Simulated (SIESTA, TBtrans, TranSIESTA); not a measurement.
# CO in line between two Bi chains: electron transport, part 2 of 4

Aim: how much does the transmission of CO in line between two Bi chains hang on the level of theory, and what does each level cost? The current runs along the third cell vector; the first and last atoms are layers of the leads.

SIESTA 5.4.2, TranSIESTA 5.4.2 and TBtrans 5.4.2; PBE, numerical atomic orbitals (DZP), PseudoDojo norm-conserving files converted to PSML; other levels are named step by step (the session's first sound run).

So far. Step 2 (The electrode): SIESTA lists orbital radii in bohr. The longest on the lead's atoms, 7.03 bohr, is 3.72 Å, so two such orbitals overlap up to 7.43 Å; the nearest atoms of layers two apart are 11.60 Å apart. The projectors of the pseudopotentials let the Hamiltonian reach a little farther than the overlap. Step 3 (Self-consistent junction, 0 V, case PBE, DZP): The open region is not held to a fixed charge; it ends 0.0092 electron under neutrality, which is small.

## 4. T(E) at 0 V, case PBE, DZP

This step: PBE, numerical atomic orbitals (DZP), PseudoDojo norm-conserving files converted to PSML; open system by non-equilibrium Green functions (TBtrans 5.4.2).

T(E) comes from the Green function of the saved Hamiltonian with both leads attached, energy by energy.

Contents of TBT.fdf:

```
TS.Voltage 0 eV
%block TBT.k
  1 0 0 0.0
  0 1 0 0.0
  0 0 1 0.0
%endblock TBT.k
%block TBT.Contour.line
  from -2.0125 eV to 2.0125 eV
  delta 0.025 eV
  method mid-rule
%endblock TBT.Contour.line
TBT.T.Bulk true
TBT.DOS.Gf true
TBT.T.Eig 3
TBT.Elecs.Eta 0.0001 eV
TBT.DOS.A true
TBT.Current.Orb true
%include DEV.fdf
```

On the command line:

```sh
> OMP_NUM_THREADS=1 mpirun -n 2 tbtrans TBT.fdf > dzp.tbt0.out
```

Log:

```text
[set-up: chosen lines alone; mixer, timer, moment and ruler lines and repeats of a warning are left out throughout]
                           *  WELCOME TO TBtrans  *
reinit: Reading from file TBT.fdf
reinit: System Label: DEV
tbt: Number of transport k-points = 1
tbt: Electronic temperature (reference)             =  300.0000 K
tbt: No applied bias
tbt:           >> Electrodes <<
tbt: >> Left
tbt:   Chemical shift                               =    0.000000 eV
tbt:   Electronic temperature                       =  300.000000 K
tbt:   Electrode self-energy imaginary Eta          =  0.1000E-03 eV
tbt: >> Right
tbt:   Chemical shift                               =    0.000000 eV
tbt:   Electronic temperature                       =  300.000000 K
tbt:   Electrode self-energy imaginary Eta          =  0.1000E-03 eV
ts:              >> TBtrans contour <<
 Left principal cell is perfect!
 Right principal cell is perfect!
Region (6): [A]-device
  [ 4 -- 9 ]
  [ 1 -- 3 ]
  [ 4 -- 5 ]
  [ 10 -- 12 ]
  [ 8 -- 9 ]
Region (3): [TRI] device region
tbt: [memory] sum of electrode and sparse: 884.969 kB
tbt: Estimated file size of DEV.TBT.nc: 4.773 MB
[...]
Currents (ensure entire Fermi function window):
Left -> Right, V [V] / I [A]:  0.00000     V /  0.00000     A
Left -> Right, V [V] / P [W]:  0.00000     V /  0.00000     W
```

It took 3.7 s on 2 MPI ranks of Arm Neoverse N1, shared host; peak memory 0.19 GiB.

This step gave:

```
transmission at the Fermi level : 1.628
open channels of the lead       : 2.999
conductance                     : 1.627 G₀
thermopower                     : 1.833 μV/K
```

One spin. Table of transmission by energy, zero at the Fermi level:

| energy (eV) | transmission |
| --- | --- |
| -2.000 | 0.0390 |
| -1.900 | 0.0404 |
| -1.800 | 0.0418 |
| -1.700 | 0.0431 |
| -1.600 | 0.0444 |
| -1.500 | 0.0457 |
| -1.400 | 1.71 |
| -1.325 | 1.94 |
| -1.300 | 1.94 |
| -1.200 | 1.90 |
| -1.100 | 1.87 |
| -1.000 | 1.84 |
| -0.900 | 1.82 |
| -0.800 | 1.81 |
| -0.700 | 1.80 |
| -0.600 | 1.79 |
| -0.500 | 1.77 |
| -0.400 | 1.75 |
| -0.300 | 1.73 |
| -0.200 | 1.70 |
| -0.100 | 1.67 |
| 0.000 | 1.63 |
| 0.100 | 1.58 |
| 0.200 | 1.54 |
| 0.300 | 1.48 |
| 0.400 | 1.43 |
| 0.500 | 1.36 |
| 0.600 | 1.30 |
| 0.700 | 1.23 |
| 0.800 | 1.15 |
| 0.900 | 1.07 |
| 1.000 | 0.993 |
| 1.100 | 0.907 |
| 1.200 | 0.817 |
| 1.300 | 0.722 |
| 1.400 | 0.619 |
| 1.500 | 0.507 |
| 1.600 | 0.382 |
| 1.700 | 0.239 |
| 1.800 | 0.0822 |
| 1.900 | 0.0834 |
| 2.000 | 0.0848 |

Mulliken DOS an atom, one spin over height of the atomic layer and energy from the Fermi level.

Ten even steps from '0' (0.01 states/eV) to '9' (1.33 states/eV), each cell a mean:
```
000000
100012
200025
310026
410036
410035
510045
510044
521043
521042
421042
421042
431042
331043
341043
341055
452056
572068
993079
000000
000000
000000
```
Columns: height of the atomic layer (Å) from 10.2 to 21.1 (not evenly spaced); rows upwards: energy from the Fermi level (eV) from -2 to 2.

One spin. Table of open channels of the lead by energy, zero at the Fermi level:

energy (eV), open channels of the lead and a bar from the least value:
```
   -2.000       1.00 
   -1.900       1.00 
   -1.800       1.00 
   -1.700       1.00 
   -1.600       1.00 
   -1.500       1.00 
   -1.400       3.00 ##############################
   -1.300       3.00 ##############################
   -1.200       3.00 ##############################
   -1.100       3.00 ##############################
   -1.000       3.00 ##############################
   -0.900       3.00 ##############################
   -0.800       3.00 ##############################
   -0.700       3.00 ##############################
   -0.600       3.00 ##############################
   -0.500       3.00 ##############################
   -0.400       3.00 ##############################
   -0.300       3.00 ##############################
   -0.200       3.00 ##############################
   -0.100       3.00 ##############################
    0.000       3.00 ##############################
    0.100       3.00 ##############################
    0.200       3.00 ##############################
    0.300       3.00 ##############################
    0.400       3.00 ##############################
    0.500       3.00 ##############################
    0.600       3.00 ##############################
    0.700       3.00 ##############################
    0.800       3.00 ##############################
    0.900       3.00 ##############################
    1.000       3.00 ##############################
    1.100       3.00 ##############################
    1.200       3.00 ##############################
    1.300       3.00 ##############################
    1.400       3.00 ##############################
    1.500       3.00 ##############################
    1.600       3.00 ##############################
    1.700       3.00 ##############################
    1.800       1.00 
    1.900       1.00 
    2.000       1.00
```

One spin; device region. Density of states, device against energy, zero at the Fermi level; read off at these points:

energy (eV), density of states, device (states/eV) and a bar:
```
    -2.00       0.24 
    -1.90       0.25 
    -1.80       0.26 
    -1.70       0.26 
    -1.60       0.27 
    -1.50       0.28 
    -1.42       6.48 ##############################
    -1.40       6.43 ##############################
    -1.30       4.87 ######################
    -1.20       4.09 ###################
    -1.10       3.56 ################
    -1.00       3.19 ##############
    -0.90       2.91 #############
    -0.80       2.71 ############
    -0.70       2.56 ###########
    -0.60       2.46 ###########
    -0.50       2.37 ##########
    -0.40       2.32 ##########
    -0.30       2.27 ##########
    -0.20       2.24 ##########
    -0.10       2.23 ##########
     0.00       2.22 ##########
     0.10       2.22 ##########
     0.20       2.23 ##########
     0.30       2.25 ##########
     0.40       2.27 ##########
     0.50       2.29 ##########
     0.60       2.31 ##########
     0.70       2.33 ##########
     0.80       2.33 ##########
     0.90       2.33 ##########
     1.00       2.31 ##########
     1.10       2.28 ##########
     1.20       2.22 ##########
     1.30       2.13 #########
     1.40       2.01 ########
     1.50       1.84 ########
     1.60       1.61 #######
     1.70       1.26 #####
     1.80       0.35 #
     1.90       0.35 
     2.00       0.34
```

The eigenchannel transmission by energy, zero at the Fermi level:

| energy (eV) | channel 1 | channel 2 | channel 3 |
| --- | --- | --- | --- |
| -2.000 | 0.0390 | 7.9e-13 | 7.9e-13 |
| -1.900 | 0.0404 | 2.8e-12 | 2.8e-12 |
| -1.800 | 0.0418 | 1.2e-11 | 1.2e-11 |
| -1.700 | 0.0431 | 7.5e-11 | 7.5e-11 |
| -1.600 | 0.0444 | 8.9e-10 | 8.9e-10 |
| -1.500 | 0.0457 | 6.4e-8 | 6.4e-8 |
| -1.400 | 0.833 | 0.833 | 0.0470 |
| -1.300 | 0.947 | 0.947 | 0.0482 |
| -1.200 | 0.927 | 0.927 | 0.0494 |
| -1.100 | 0.907 | 0.907 | 0.0506 |
| -1.000 | 0.894 | 0.894 | 0.0517 |
| -0.900 | 0.886 | 0.886 | 0.0529 |
| -0.800 | 0.879 | 0.879 | 0.0540 |
| -0.700 | 0.872 | 0.872 | 0.0551 |
| -0.600 | 0.865 | 0.865 | 0.0562 |
| -0.500 | 0.857 | 0.857 | 0.0573 |
| -0.400 | 0.847 | 0.847 | 0.0584 |
| -0.300 | 0.834 | 0.834 | 0.0595 |
| -0.200 | 0.819 | 0.819 | 0.0605 |
| -0.100 | 0.802 | 0.802 | 0.0616 |
| 0.000 | 0.783 | 0.783 | 0.0626 |
| 0.100 | 0.761 | 0.761 | 0.0637 |
| 0.200 | 0.736 | 0.736 | 0.0647 |
| 0.300 | 0.709 | 0.709 | 0.0657 |
| 0.400 | 0.679 | 0.679 | 0.0667 |
| 0.500 | 0.648 | 0.648 | 0.0678 |
| 0.600 | 0.614 | 0.614 | 0.0688 |
| 0.700 | 0.578 | 0.578 | 0.0698 |
| 0.800 | 0.540 | 0.540 | 0.0709 |
| 0.900 | 0.501 | 0.501 | 0.0719 |
| 1.000 | 0.460 | 0.460 | 0.0730 |
| 1.100 | 0.417 | 0.417 | 0.0741 |
| 1.200 | 0.371 | 0.371 | 0.0752 |
| 1.300 | 0.323 | 0.323 | 0.0763 |
| 1.400 | 0.271 | 0.271 | 0.0774 |
| 1.500 | 0.214 | 0.214 | 0.0786 |
| 1.600 | 0.151 | 0.151 | 0.0797 |
| 1.700 | 0.0809 | 0.0790 | 0.0790 |
| 1.800 | 0.0822 | 2.5e-7 | 2.5e-7 |
| 1.900 | 0.0834 | 3.9e-9 | 3.9e-9 |
| 2.000 | 0.0848 | 1.2e-9 | 1.2e-9 |

The conductance is 1.63 G0. The largest eigenchannels at the Fermi level pass 0.78, 0.78 and 0.063. By hand: With G0 = 2e²/h = 77.48 µS, G = 1.63 × 77.48 µS = 126 µS, a resistance of 7.93 kΩ. Mott's formula S = −(π²k²T/3e) d ln T/dE has the factor 7.33 µV/K × eV at 300 K; T(−0.05 eV) = 1.648 and T(+0.05 eV) = 1.607 give a slope of -0.250 per eV and S ≈ 1.83 µV/K, against 1.83 from the full integral. The shot noise follows from the channels: F = ΣT(1 − T)/ΣT = 0.399 / 1.63 = 0.25.

## 5. Self-consistent junction, 0 V, case basis TZP

This step: PBE, numerical atomic orbitals (TZP), PseudoDojo norm-conserving files converted to PSML; open system by non-equilibrium Green functions (TranSIESTA 5.4.2).

Changed here: basis TZP. A smaller basis is cheaper as a rule and a larger one more complete; the conductance shows what that is worth. The electrode was run again at this level first.

Contents of DEV.fdf:

```
SystemLabel DEV
NumberOfAtoms 12
NumberOfSpecies 3
%block ChemicalSpeciesLabel
  1 83 Bi
  2 6 C
  3 8 O
%endblock ChemicalSpeciesLabel
LatticeConstant 1.0 Ang
%block LatticeVectors
  9.000000 0.000000 0.000000
  0.000000 9.000000 0.000000
  0.000000 0.000000 31.234500
%endblock LatticeVectors
AtomicCoordinatesFormat Ang
%block AtomicCoordinatesAndAtomicSpecies
  4.500000 4.500000 1.450000 1
  4.500000 4.500000 4.350000 1
  4.500000 4.500000 7.250000 1
  4.500000 4.500000 10.150000 1
  4.500000 4.500000 13.050000 1
  4.500000 4.500000 15.092300 2
  4.500000 4.500000 16.252300 3
  4.500000 4.500000 18.184500 1
  4.500000 4.500000 21.084500 1
  4.500000 4.500000 23.984500 1
  4.500000 4.500000 26.884500 1
  4.500000 4.500000 29.784500 1
%endblock AtomicCoordinatesAndAtomicSpecies
XC.Functional GGA
XC.Authors PBE
PAO.BasisSize TZP
PAO.EnergyShift 0.01 Ry
PAO.SplitNorm 0.15
Mesh.Cutoff 300 Ry
ElectronicTemperature 300 K
Spin non-polarized
MaxSCFIterations 200
SCF.MustConverge true
SCF.DM.Tolerance 0.002
SCF.H.Tolerance 0.03 eV
TS.SCF.DM.Tolerance 0.0001
TS.SCF.H.Tolerance 2.205e-04 Ry
SCF.Mixer.Method Pulay
SCF.Mixer.Weight 0.1
SCF.Mixer.History 10
WriteMullikenPop 1
%block kgrid.MonkhorstPack
  1 0 0 0.0
  0 1 0 0.0
  0 0 5 0.0
%endblock kgrid.MonkhorstPack
%block TS.Elecs
  Left
  Right
%endblock TS.Elecs
%block TS.Elec.Left
  HS ELEC.TSHS
  DM-init bulk
  chemical-potential Left
  semi-inf-direction -A3
  electrode-position 1
  bulk true
  Eta 0.0001 eV
  Out-of-core true
  tbt.Out-of-core false
%endblock TS.Elec.Left
%block TS.Elec.Right
  HS ELEC.TSHS
  DM-init bulk
  chemical-potential Right
  semi-inf-direction +A3
  electrode-position end -1
  bulk true
  Eta 0.0001 eV
  Out-of-core true
  tbt.Out-of-core false
%endblock TS.Elec.Right
%block TS.ChemPots
  Left
  Right
%endblock TS.ChemPots
%block TS.ChemPot.Left
  mu V/2
  contour.eq
    begin
      C-Left
      T-Left
    end
%endblock TS.ChemPot.Left
%block TS.Contour.C-Left
  part circle
  from -50.0 eV + V/2 to -10 kT + V/2
  points 25
  method g-legendre
%endblock TS.Contour.C-Left
%block TS.Contour.T-Left
  part tail
  from prev to inf
  points 10
  method g-fermi
%endblock TS.Contour.T-Left
%block TS.ChemPot.Right
  mu -V/2
  contour.eq
    begin
      C-Right
      T-Right
    end
%endblock TS.ChemPot.Right
%block TS.Contour.C-Right
  part circle
  from -50.0 eV - V/2 to -10 kT - V/2
  points 25
  method g-legendre
%endblock TS.Contour.C-Right
%block TS.Contour.T-Right
  part tail
  from prev to inf
  points 10
  method g-fermi
%endblock TS.Contour.T-Right
TS.Elecs.Neglect.Principal true
TS.Contours.Eq.Pole 2.5 eV
%block TS.Contours.nEq
  neq
%endblock TS.Contours.nEq
%block TS.Contour.nEq.neq
  part line
  from -|V|/2 - 5 kT to |V|/2 + 5 kT
  delta 0.02 eV
  method mid-rule
%endblock TS.Contour.nEq.neq
SaveElectrostaticPotential true
DM.UseSaveDM true
SolutionMethod transiesta
TS.Voltage 0 eV
TS.SCF.dQ.Converge false
TS.Contours.nEq.Eta 0.005 eV
```

On the command line:

```sh
> OMP_NUM_THREADS=1 mpirun -n 2 siesta DEV.fdf > tzp.scf0.out
```

Log:

```text
[...]
initatomlists: Number of atoms, orbitals, and projectors:     12   254   201
siesta: k-grid: Number of k-points = 3
ts: Voltage                                         =    0.0000 Volts
Attempting to read DM, EDM from TSDE file... Failed...
Attempting to read DM from file... Failed...
InitMesh: MESH = 96 x 96 x 360 = 3317760
[...]
iscf     Eharris(eV)        E_KS(eV)     FreeEng(eV)     dDmax    Ef(eV) dHmax(eV)
[...]
ts-scf:   10   -26799.447914   -26799.466530   -26799.466530  0.001311 -4.091447  0.006766
[...]
ts-q:    68.960    44.077     0.996    44.077     0.957 -0.105E-01
ts-scf:   13   -26799.473368   -26799.473591   -26799.473591  0.000039 -4.091447  0.000452
[...]
SCF Convergence by DM+H criterion
max |DM_out - DM_in|         :     0.0000389748
max |H_out - H_in|      (eV) :     0.0004517371
     Q(TS) - Q(dev)          :    -0.0105212913
SCF cycle converged after 13 iterations
Total charge                  [Q]  :    159.98948
Excess charge                [dQ]  : -1.05213E-02
siesta:         Total =  -22910.696503
siesta:         Fermi =      -4.091447
dhscf: Vacuum level (max, mean) =    0.039490   -0.059200 eV
Job completed
```

The job ended after 82 s (2 MPI ranks; peak memory 0.91 GiB).

The open region is not held to a fixed charge; it ends 0.011 electron under neutrality, which is small. The largest force on an atom between the electrode layers and over 3 Å from them is 7.6 eV/Å, so this geometry lies far from its minimum at this level.

## 6. Transmission at zero bias, case basis TZP

This step: PBE, numerical atomic orbitals (TZP), PseudoDojo norm-conserving files converted to PSML; open system by non-equilibrium Green functions (TBtrans 5.4.2).

TBT.fdf is that of step 4.

On the command line:

```sh
> OMP_NUM_THREADS=1 mpirun -n 2 tbtrans TBT.fdf > tzp.tbt0.out
```

Log:

```text
[set-up: chosen lines alone; mixer, timer, moment and ruler lines and repeats of a warning are left out throughout]
                           *  WELCOME TO TBtrans  *
reinit: Reading from file TBT.fdf
reinit: System Label: DEV
tbt: Number of transport k-points = 1
tbt: Electronic temperature (reference)             =  300.0000 K
tbt: No applied bias
tbt:           >> Electrodes <<
tbt: >> Left
tbt:   Chemical shift                               =    0.000000 eV
tbt:   Electronic temperature                       =  300.000000 K
[...]
tbt:   Chemical shift                               =    0.000000 eV
tbt:   Electronic temperature                       =  300.000000 K
tbt:   Electrode self-energy imaginary Eta          =  0.1000E-03 eV
ts:              >> TBtrans contour <<
 Left principal cell is perfect!
 Right principal cell is perfect!
Region (6): [A]-device
  [ 4 -- 9 ]
  [ 1 -- 3 ]
  [ 4 -- 5 ]
  [ 10 -- 12 ]
  [ 8 -- 9 ]
Region (3): [TRI] device region
tbt: [memory] sum of electrode and sparse: 1.312 MB
tbt: Estimated file size of DEV.TBT.nc: 7.338 MB
[...]
Currents (ensure entire Fermi function window):
Left -> Right, V [V] / I [A]:  0.00000     V /  0.00000     A
Left -> Right, V [V] / P [W]:  0.00000     V /  0.00000     W
```

Wall time 5.8 s (2 MPI ranks); peak memory 0.19 GiB.

One spin. Transmission against energy, zero at the Fermi level:

| energy (eV) | transmission |
| --- | --- |
| -2.000 | 0.0387 |
| -1.800 | 0.0414 |
| -1.600 | 0.0441 |
| -1.400 | 1.72 |
| -1.325 | 1.94 |
| -1.200 | 1.90 |
| -1.000 | 1.83 |
| -0.800 | 1.80 |
| -0.600 | 1.78 |
| -0.400 | 1.74 |
| -0.200 | 1.69 |
| 0.000 | 1.62 |
| 0.200 | 1.53 |
| 0.400 | 1.43 |
| 0.600 | 1.30 |
| 0.800 | 1.15 |
| 1.000 | 0.996 |
| 1.200 | 0.820 |
| 1.400 | 0.619 |
| 1.600 | 0.376 |
| 1.800 | 0.0810 |
| 2.000 | 0.0835 |

The conductance is 1.62 G0, within 0.5 % of that of the case PBE, DZP. The largest eigenchannels at the Fermi level pass 0.78, 0.78 and 0.062.

## 7. Self-consistent junction, 0 V, case functional LDA

This step: LDA, numerical atomic orbitals (DZP), PseudoDojo norm-conserving files converted to PSML; open system by non-equilibrium Green functions (TranSIESTA 5.4.2).

Changed here: functional LDA. The functional moves the levels of the channel against the Fermi level. The electrode was run again at this level first.

Edit DEV.fdf of step 5 so:

```diff
@@ -29,5 +29,5 @@
 %endblock AtomicCoordinatesAndAtomicSpecies
-XC.Functional GGA
-XC.Authors PBE
-PAO.BasisSize TZP
+XC.Functional LDA
+XC.Authors PW92
+PAO.BasisSize DZP
 PAO.EnergyShift 0.01 Ry
```

On the command line:

```sh
> OMP_NUM_THREADS=1 mpirun -n 2 siesta DEV.fdf > lda.scf0.out
```

Log:

```text
[...]
initatomlists: Number of atoms, orbitals, and projectors:     12   206   201
siesta: k-grid: Number of k-points = 3
ts: Voltage                                         =    0.0000 Volts
Attempting to read DM, EDM from TSDE file... Failed...
Attempting to read DM from file... Failed...
InitMesh: MESH = 96 x 96 x 360 = 3317760
[...]
iscf     Eharris(eV)        E_KS(eV)     FreeEng(eV)     dDmax    Ef(eV) dHmax(eV)
[...]
ts-scf:   10   -26773.522789   -26773.542027   -26773.542027  0.000928 -4.336772  0.004063
[...]
ts-q:    69.007    44.127     0.944    44.127     0.910 -0.110E-01
ts-scf:   13   -26773.545015   -26773.545787   -26773.545787  0.000059 -4.336772  0.000331
[...]
SCF Convergence by DM+H criterion
max |DM_out - DM_in|         :     0.0000593020
max |H_out - H_in|      (eV) :     0.0003306136
     Q(TS) - Q(dev)          :    -0.0109849088
SCF cycle converged after 13 iterations
Total charge                  [Q]  :    159.98902
Excess charge                [dQ]  : -1.09849E-02
siesta:         Total =  -22870.608545
siesta:         Fermi =      -4.336772
dhscf: Vacuum level (max, mean) =    0.042378   -0.054332 eV
Job completed
```

Run time: 46 s. Hardware: 2 MPI ranks; peak memory 0.86 GiB.

The open region is not held to a fixed charge; it ends 0.011 electron under neutrality, which is small. The largest force on an atom between the electrode layers and over 3 Å from them is 7.4 eV/Å, so this geometry lies far from its minimum at this level.

[end of part 2 of 4]

[Logs are printed without paths, hosts, clocks, repeated set-up lines and the standing remarks that a program may print on its own settings, such as how far it seeks lower states.]

[Hosts, paths, dates, database ids (printed as entryN), source tags and the programs' standing remarks are cut or masked in the printed files.]

[The hand estimate by Mott's formula is printed only where it lies within 25 % of the full integral.]
